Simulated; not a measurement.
# Glassy Na2MgSi3O8 (182 atoms) under strain, part 2 of 3

How stiff is glassy Na2MgSi3O8 (182 atoms)?

Kohn-Sham DFT, PBE, PAW (set soft_2), plane waves.

The cell: 13 Mg, 26 Na, 104 O and 39 Si. The quench rate of 20 K/ps far exceeds what a furnace or splat quench reaches. The network of bonds at the start is that of the classical potential that made the cell. The Brillouin zone is sampled at Γ only.

So far. Step 2 (Single point at the start): The r.m.s. force at the start is 1.3 eV/Å. Step 3 (Cell and atoms relaxed): The relaxation converged after 32 steps, with a largest force component of 0.036 eV/Å.

**4. Single point at the relaxed geometry**

One more single point at the end of the walk gives the fuller output and checks the residual forces.

File input.yaml:

```yaml
crystal:
  lattice:
    - [13.35739, -0.16413, -0.20972]
    - [-0.16413, 13.5968, -0.10565]
    - [-0.20972, -0.10565, 13.35073]
  atoms:
    - { symbol: Mg, position: [0.54787, 0.85888, 0.09927] }
    - { symbol: Mg, position: [0.47334, 0.88062, 0.52505] }
    - { symbol: Mg, position: [0.41738, 0.37535, 0.85544] }
    - { symbol: Mg, position: [0.51568, 0.28547, 0.04669] }
    - { symbol: Mg, position: [0.97428, 0.01424, 0.20313] }
    - { symbol: Mg, position: [0.18732, 0.56614, 0.09953] }
    [... 170 atom lines left out ...]
    - { symbol: Si, position: [0.53467, 0.94237, 0.76845] }
    - { symbol: Si, position: [0.92133, 0.95636, 0.66976] }
    - { symbol: Si, position: [0.75341, 0.00947, 0.83446] }
    - { symbol: Si, position: [0.0353, 0.27688, 0.60262] }
    - { symbol: Si, position: [0.70152, 0.23458, 0.88479] }
    - { symbol: Si, position: [0.28471, 0.85044, 0.11341] }
kpoints:
  mp_grid: { grid: [1, 1, 1] }
hamiltonian:
  xc: pbe
scf:
  occupations: { method: fermi_dirac, width: 0.025 }
output:
  forces: true
  stress: true
  populations: intrinsic
  dos:
    method: { smearing: { sigma: 0.08 } }
    de: 0.1
    projected: { site_lists: { Mg: [Mg], Na: [Na], O: [O], Si: [Si] } }
  eigenvalues: true
  write_density: true
  write_potential: true
  volumetric_format: npy
  elf: true
```

Started as:

```sh
$ dft run input.yaml --threads 4 --pin off --max-ram 15872MiB --backend cpu --events-out ev --progress --plain --runs-dir out
```

Numbers of over 12 decimals in the logs are rounded to 6 here.

The log of the run:

```text
[...]
Crystal: 182 atoms, lattice volume = 2423.616 Å³
Basis set: ecut = 420 eV, 47365 PW (Γ), exchange–correlation on 180×192×180 points (8 copies of the dense FFT grid, shifted against one another)
Bands: 754, of which v1, the nominal top of the filled ones, is band 572 counted from 1 (571 counted from 0)
Symmetry: 1 space group operations
[...]
k-points: 1
[...]
SCF iter   1: F=—  HF=-147665.647940 eV  |F-HF|=—  |Δ(HF+E_count)|=         —  Δρ=1.80e-3  dr2=1.54e-1  ethr=1.77e-3  ⟨swp⟩=5.0  Hψ=2887  notcnv=0  defer=164
[...]
SCF iter  10: F=-147665.628703 eV  HF=-147665.628703 eV  |F-HF|=8.79e-9  |Δ(HF+E_count)|=   7.56e-8  Δρ=1.06e-6  dr2=2.66e-8  ethr=8.74e-12  ⟨swp⟩=19.0  Hψ=6419  notcnv=0
SCF 1 converged in 10 iterations: F = -147665.628703 eV  dr2 = 2.66e-8
[...]
WARN: The input density's exchange-correlation potential varies sharply where the density is thin. Do not read a vacuum level from v_tot or v_xc, or from such a field of the output density. On a cell that repeats whose density bears no net charge and no dipole along the vacuum's axis use v_es (v_loc + v_h of the components); [...]
SCF converged after 10 iterations
Free energy (F): -147665.628703 eV
[...]
Internal energy: -147665.628703 eV  (E = F + TS)
E sigma→0 (E₀):  -147665.628703 eV
Fermi energy:    5.621344 eV
[...]
--- Forces (eV/Å), atoms counted from 1 ---
  atom   1  Mg    -0.00024268     0.00772102    -0.00155500
  atom   2  Mg     0.01507204    -0.00970521     0.00629066
  atom   3  Mg     0.01655024     0.00325560     0.00564116
  atom   4  Mg    -0.00375578    -0.00679068    -0.03587273
  atom   5  Mg     0.00385387     0.00383888     0.00858071
  atom   6  Mg    -0.00069032    -0.00574029     0.00441048
  atom   7  Mg     0.00387123    -0.00496292     0.00905333
  atom   8  Mg    -0.01273706    -0.00256551     0.00775142
  atom   9  Mg    -0.00302083     0.00186410    -0.01675740
  atom  10  Mg     0.00005433     0.00103784    -0.00606344
  atom  11  Mg    -0.01333250     0.00303905    -0.00781308
  atom  12  Mg    -0.01323152     0.00770610    -0.00066303
  atom  13  Mg     0.00313979     0.00613318    -0.02104124
  atom  14  Na    -0.00316496     0.00801370    -0.00202083
[...]
atom 181  Si    -0.01479908     0.01704894    -0.00340955
  atom 182  Si    -0.00057183    -0.00477350    -0.01114627
  max |Σ_I F_I| component: 7.63e-5 eV/Å
--- Stress (GPa, compression-positive) ---
        0.007852       0.014543       0.011597
        0.014544      -0.008263       0.005998
        0.011596       0.006000       0.008219
  P = ⅓ Tr σ = 0.0026 GPa (0.026 kbar)
--- Band table (eV) ---
[...]
--- intrinsic populations: 182 sites ---
  site symbol       q [e]
     0     Mg      8.3692
     1     Mg      8.3535
     2     Mg      8.3917
[...]
181     Si      2.3341
  spilling = 0.000000 (of n_electrons = 1144.000000)
```

Elapsed: 1.9 min, on 4 threads of Arm Neoverse V2, shared host; peak memory 4.3 GiB.

The program notes that the exchange-correlation potential is rough where the density is thin.

Numbers from this run:

| Property | Result |
| --- | --- |
| free energy | -147665.6287 eV |
| free energy per atom | -811.3496 eV/atom |
| SCF cycles | 10 |
| pressure | 0.002603 GPa |
| r.m.s. force component | 0.00817 eV/Å |
| longest force | 0.0367 eV/Å |
| Fermi energy | 5.621 eV |
| gap (highest filled to lowest empty level) | 2.94 eV |

**5. Volume -3 %**

The relaxed cell is scaled evenly and the atoms are relaxed again; the stress at the end gives one point of P(V).

input.yaml, the sections that differ from step 4:

```yaml
crystal:
  lattice:
    - [13.22246, -0.16247, -0.2076]
    - [-0.16247, 13.45945, -0.10458]
    - [-0.2076, -0.10458, 13.21586]
  atoms:
    [... the 182 atom lines of step 4 ...]
output:
  forces: true
  eigenvalues: true
  stress: true
relax:
  f_tol: 0.05
  max_steps: 70
# kpoints, hamiltonian, scf: as in step 4
```

The log of the run:

```text
Warning: output.stress: scf.convergence.dr2_threshold = 1e-7 eV (the SCF's general default) is looser than the 1.08e-8 eV advised for a printed stress (1e-10 eV for each atom of the cell: 182, of which 108 are counted). What an SCF threshold leaves in a stress goes as its square root, and in the free energy as the threshold itself, and one threshold admits the most on a small cell: [...]
[...]
Crystal: 182 atoms, lattice volume = 2350.907 Å³
Basis set: ecut = 420 eV, 45949 PW (Γ), exchange–correlation on 180×180×180 points (8 copies of the dense FFT grid, shifted against one another)
Bands: 754, of which v1, the nominal top of the filled ones, is band 572 counted from 1 (571 counted from 0)
Symmetry: 1 space group operations
[...]
k-points: 1
[...]
SCF iter   1: F=—  HF=-147664.690100 eV  |F-HF|=—  |Δ(HF+E_count)|=         —  Δρ=1.87e-3  dr2=1.59e-1  ethr=1.77e-3  ⟨swp⟩=5.0  Hψ=2887  notcnv=0  defer=162
[...]
SCF iter   5: F=—  HF=-147664.665419 eV  |F-HF|=—  |Δ(HF+E_count)|=   4.94e-5  Δρ=1.21e-4  dr2=2.94e-4  ethr=8.30e-8  ⟨swp⟩=2.0  Hψ=1239  notcnv=0  defer=178
SCF iter   6: F=-147664.665395 eV  HF=-147664.665401 eV  |F-HF|=6.68e-6  |Δ(HF+E_count)|=   1.72e-5  Δρ=3.84e-5  dr2=3.37e-5  ethr=5.46e-9  ⟨swp⟩=14.0  Hψ=4630  notcnv=0
SCF 1 converged in 6 iterations: F = -147664.665395 eV  dr2 = 3.37e-5
[...]
relax step   1: F+E_penalty+E_count = -147664.66539479 eV  Δ(F+E_penalty+E_count) = +0.000e0 eV  max|allowed force component| = 6.616e-1 eV/Å  Δτ_max = 0.0000 Å  (6 SCF iters, dr2 threshold 6.25e-5 eV, accepted)
[...]
relax step   2: F+E_penalty+E_count = -147664.99815179 eV  Δ(F+E_penalty+E_count) = -3.328e-1 eV  max|allowed force component| = 3.234e-1 eV/Å  Δτ_max = 0.0342 Å  (6 SCF iters, dr2 threshold 2.74e-5 eV, accepted)
[...]
relax step   3: F+E_penalty+E_count = -147665.22466338 eV  Δ(F+E_penalty+E_count) = -2.265e-1 eV  max|allowed force component| = 1.163e-1 eV/Å  Δτ_max = 0.0722 Å  (7 SCF iters, dr2 threshold 6.54e-6 eV, accepted)
relax step   4: F+E_penalty+E_count = -147665.04825774 eV  Δ(F+E_penalty+E_count) = +1.764e-1 eV  max|allowed force component| = 8.678e-1 eV/Å  Δτ_max = 0.2000 Å  (11 SCF iters, rejected (line search))
relax step   5: F+E_penalty+E_count = -147665.29014279 eV  Δ(F+E_penalty+E_count) = -6.548e-2 eV  max|allowed force component| = 1.060e-1 eV/Å  Δτ_max = 0.0964 Å  (10 SCF iters, accepted)
relax step   6: F+E_penalty+E_count = -147665.29471472 eV  Δ(F+E_penalty+E_count) = -4.572e-3 eV  max|allowed force component| = 2.435e-1 eV/Å  Δτ_max = 0.1000 Å  (9 SCF iters, accepted)
relax step   7: F+E_penalty+E_count = -147665.30321276 eV  Δ(F+E_penalty+E_count) = -8.498e-3 eV  max|allowed force component| = 1.640e-1 eV/Å  Δτ_max = 0.0492 Å  (5 SCF iters, dr2 threshold 4.92e-5 eV, accepted)
relax step   8: F+E_penalty+E_count = -147665.27970572 eV  Δ(F+E_penalty+E_count) = +2.351e-2 eV  max|allowed force component| = 1.068e-1 eV/Å  Δτ_max = 0.2000 Å  (7 SCF iters, dr2 threshold 1.22e-5 eV, rejected (line search))
relax step   9: F+E_penalty+E_count = -147665.30761842 eV  Δ(F+E_penalty+E_count) = -4.406e-3 eV  max|allowed force component| = 6.662e-2 eV/Å  Δτ_max = 0.0214 Å  (10 SCF iters, accepted)
[...]
relax step  10: F+E_penalty+E_count = -147665.31109479 eV  Δ(F+E_penalty+E_count) = -3.476e-3 eV  max|allowed force component| = 1.357e-2 eV/Å  Δτ_max = 0.0271 Å  (8 SCF iters, accepted)
SCF converged after 8 iterations
Free energy (F): -147665.311095 eV
[...]
Internal energy: -147665.311095 eV  (E = F + TS)
E sigma→0 (E₀):  -147665.311095 eV
Fermi energy:    5.958682 eV
[...]
Σ components = -147665.311095   (vs F -147665.311095, Δ=0.00e0)
--- Forces (eV/Å), atoms counted from 1 ---
  atom   1  Mg     0.00554246     0.00181437    -0.00241748
  atom   2  Mg     0.00700920    -0.00137412     0.01008503
  atom   3  Mg     0.00223205    -0.00658411    -0.00043220
  atom   4  Mg    -0.00203837     0.00163860    -0.00235477
[...]
atom 182  Si     0.00429709    -0.00221506    -0.00356316
  max |Σ_I F_I| component: 1.36e-4 eV/Å
--- Stress (GPa, compression-positive) ---
        1.431631      -0.077359       0.075508
       -0.077359       1.330937       0.131194
        0.075507       0.131196       1.470608
  P = ⅓ Tr σ = 1.4111 GPa (14.111 kbar)
--- Band table (eV) ---
[...]
--- Relaxed structure (10 steps of the walk, 8 accepted, 0 SCFs on fresh bases) ---
  F+E_penalty+E_count = -147665.31109479 eV   max|allowed force component| = 1.357e-2 eV/Å
  atoms:
    - { symbol: Mg, position: [0.547360, 0.856171, 0.095843] }
    - { symbol: Mg, position: [0.469045, 0.876845, 0.522557] }
    - { symbol: Mg, position: [0.423993, 0.375082, 0.854865] }
    - { symbol: Mg, position: [0.511061, 0.289799, 0.047149] }
[...]
- { symbol: Si, position: [0.285700, 0.848443, 0.116523] }
```

The job ended after 13 min (4 threads; peak memory 4.2 GiB; 52 min of CPU time).

The program notes that the SCF threshold is loose for the stress.

The relaxation converged after 10 steps, 0.646 eV below its start, with a largest force component of 0.014 eV/Å.

Volume -3 %: the energy stands 0.318 eV above that of the reference, at a pressure of 1.41 GPa.

**6. Volume +3 %**

The relaxed cell is scaled to another volume.

Input and log are left out; they have the form of those shown for this kind of step.

It took 12 min on 4 threads of Arm Neoverse V2, shared host; peak memory 4.5 GiB.

The relaxation converged after 9 steps, 0.635 eV below its start, with a largest force component of 0.038 eV/Å.

Volume +3 %: the energy stands 0.225 eV above that of the reference, at a pressure of -1.06 GPa.

**7. Volume -6 %**

The relaxed cell is scaled to another volume.

input.yaml, the sections that differ from step 5:

```yaml
crystal:
  lattice:
    - [13.08471, -0.16078, -0.20544]
    - [-0.16078, 13.31924, -0.10349]
    - [-0.20544, -0.10349, 13.07819]
  atoms:
    [... the 182 atom lines of step 4 ...]
# kpoints, hamiltonian, scf, output, relax: as in step 5
```

The log of the run:

```text
Warning: output.stress: scf.convergence.dr2_threshold = 1e-7 eV (the SCF's general default) is looser than the 1.08e-8 eV advised for a printed stress (1e-10 eV for each atom of the cell: 182, of which 108 are counted). What an SCF threshold leaves in a stress goes as its square root, and in the free energy as the threshold itself, and one threshold admits the most on a small cell: [...]
[...]
Pseudopotentials: kind: paw
Pseudopotential: Mg, paw, valence charge 10, recommended cutoff 420 eV (normal), Mg.paw
Pseudopotential: Na, paw, valence charge 9, recommended cutoff 420 eV (normal), Na.paw
Pseudopotential: O, paw, valence charge 6, recommended cutoff 420 eV (normal), O.paw
Pseudopotential: Si, paw, valence charge 4, recommended cutoff 420 eV (normal), Si.paw
[... 5 lines on functional and potentials left out ...]
Crystal: 182 atoms, lattice volume = 2278.199 Å³
Basis set: ecut = 420 eV, 44555 PW (Γ), exchange–correlation on 180×180×180 points (8 copies of the dense FFT grid, shifted against one another)
Bands: 754, of which v1, the nominal top of the filled ones, is band 572 counted from 1 (571 counted from 0)
Symmetry: 1 space group operations
Space group: P1 (ITA 1), of the structure as read, at distance tolerance 1.3e-4 Å
k-points: 1
[... 9 lines on functional and potentials left out ...]
Initial density: superposition of atomic densities (neutral atoms: chi_scale 0, normalization atom), corrected by the library's trained network
Initial wavefunctions: pseudopotential atomic-orbital guess
[...]
SCF iter   1: F=—  HF=-147661.599494 eV  |F-HF|=—  |Δ(HF+E_count)|=         —  Δρ=1.98e-3  dr2=1.68e-1  ethr=1.77e-3  ⟨swp⟩=5.0  Hψ=2888  notcnv=0  defer=161
preconditioner: auto → Resta (q_TF=auto, 2.432 Å⁻¹)  ε∞=2.8  [insulator: Δε(μ)=3.485 eV  Ē_g=18.228 eV  σ=0.025 eV  W_gap=1.00  n_scr=544 (ndim 8)  ℏωp=24.5 eV  f_vac=0.136  D(μ)=0.00/eV (n_scr^D=0)  ε∞_Penn≈2.8]
[...]
SCF iter   5: F=—  HF=-147661.568869 eV  |F-HF|=—  |Δ(HF+E_count)|=   6.15e-5  Δρ=1.28e-4  dr2=3.11e-4  ethr=8.35e-8  ⟨swp⟩=2.0  Hψ=1070  notcnv=0  defer=178
SCF iter   6: F=-147661.568837 eV  HF=-147661.568843 eV  |F-HF|=6.31e-6  |Δ(HF+E_count)|=   2.63e-5  Δρ=3.85e-5  dr2=3.34e-5  ethr=5.46e-9  ⟨swp⟩=14.0  Hψ=4617  notcnv=0
SCF 1 converged in 6 iterations: F = -147661.568837 eV  dr2 = 3.34e-5
[...]
relax step   1: F+E_penalty+E_count = -147661.56883680 eV  Δ(F+E_penalty+E_count) = +0.000e0 eV  max|allowed force component| = 1.405e0 eV/Å  Δτ_max = 0.0000 Å  (6 SCF iters, dr2 threshold 6.25e-5 eV, accepted)
[...]
relax step   2: F+E_penalty+E_count = -147662.96482580 eV  Δ(F+E_penalty+E_count) = -1.396e0 eV  max|allowed force component| = 6.787e-1 eV/Å  Δτ_max = 0.0664 Å  (6 SCF iters, dr2 threshold 1.00e-4 eV, accepted)
[...]
relax step   5: F+E_penalty+E_count = -147664.15427812 eV  Δ(F+E_penalty+E_count) = -9.655e-3 eV  max|allowed force component| = 4.060e-1 eV/Å  Δτ_max = 0.2000 Å  (7 SCF iters, dr2 threshold 5.34e-5 eV, accepted)
[...]
relax step  10: F+E_penalty+E_count = -147664.47330870 eV  Δ(F+E_penalty+E_count) = -3.561e-2 eV  max|allowed force component| = 8.086e-2 eV/Å  Δτ_max = 0.1950 Å  (7 SCF iters, dr2 threshold 6.00e-6 eV, accepted)
[...]
relax step  15: F+E_penalty+E_count = -147664.61064537 eV  Δ(F+E_penalty+E_count) = +1.679e-3 eV  max|allowed force component| = 3.166e-1 eV/Å  Δτ_max = 0.2000 Å  (8 SCF iters, dr2 threshold 3.74e-6 eV, rejected (line search))
[...]
Step cancelled. What follows is not a result of the run: it is the report of the last solve that finished, which converged after 8 SCF iterations.
Free energy (F): -147664.610645 eV
Harris-Foulkes:  -147664.610646 eV  (|F-HF|=8.09e-7)
Internal energy: -147664.610645 eV  (E = F + TS)
E sigma→0 (E₀):  -147664.610645 eV
Fermi energy:    6.350824 eV
--- Per-component energies (eV) ---
[...]
Σ components = -147664.610645   (vs F -147664.610645, Δ=0.00e0)
--- Forces (eV/Å), atoms counted from 1 ---
  atom   1  Mg    -0.06548408     0.12142451    -0.10700973
  atom   2  Mg    -0.07176487    -0.03266033     0.03630134
  atom   3  Mg    -0.03613964    -0.03921109     0.00053507
  atom   4  Mg    -0.01400478     0.20536537    -0.04082593
[...]
atom 182  Si     0.04188984    -0.02985737     0.02935725
  max |Σ_I F_I| component: 8.41e-4 eV/Å
--- Band table (eV) ---
  k-point 0: bands = ["-69.4529", "-69.1937", "-69.0887", "-68.9278", [... 738 levels ...], "14.9313", "14.9557", "15.0113", "15.0301", "15.0546", "15.0707", "15.0884", "15.1153", "15.1362", "15.1492", "15.1961", "15.2151"]
End of that report.
Error: SIGTERM received: cancelled by the caller after 1 completed SCF iterations
```

The job ended after 18 min (4 threads; peak memory 4.1 GiB).

The relaxation was stopped at its limit after 14 steps, 3.04 eV below its start, with a largest force component of 0.11 eV/Å.

Volume -6 %: the energy stands 1.02 eV above that of the reference.

**8. Volume +6 %**

The relaxed cell is scaled to another volume.

Input and log are left out; they have the form of those shown for this kind of step.

Run time: 13 min. Hardware: 4 threads of Arm Neoverse V2, shared host; peak memory 4.6 GiB.

The relaxation was stopped at its limit after 9 steps, 2.78 eV below its start, with a largest force component of 0.19 eV/Å.

Volume +6 %: the energy stands 0.514 eV above that of the reference.

[end of part 2 of 3]

[Logs are printed without paths, hosts, clocks, repeated set-up lines and the standing remarks that a program may print on its own settings, such as how far it seeks lower states.]

[Hosts, paths, dates, database ids (printed as entryN), source tags and the programs' standing remarks are cut or masked in the printed files.]
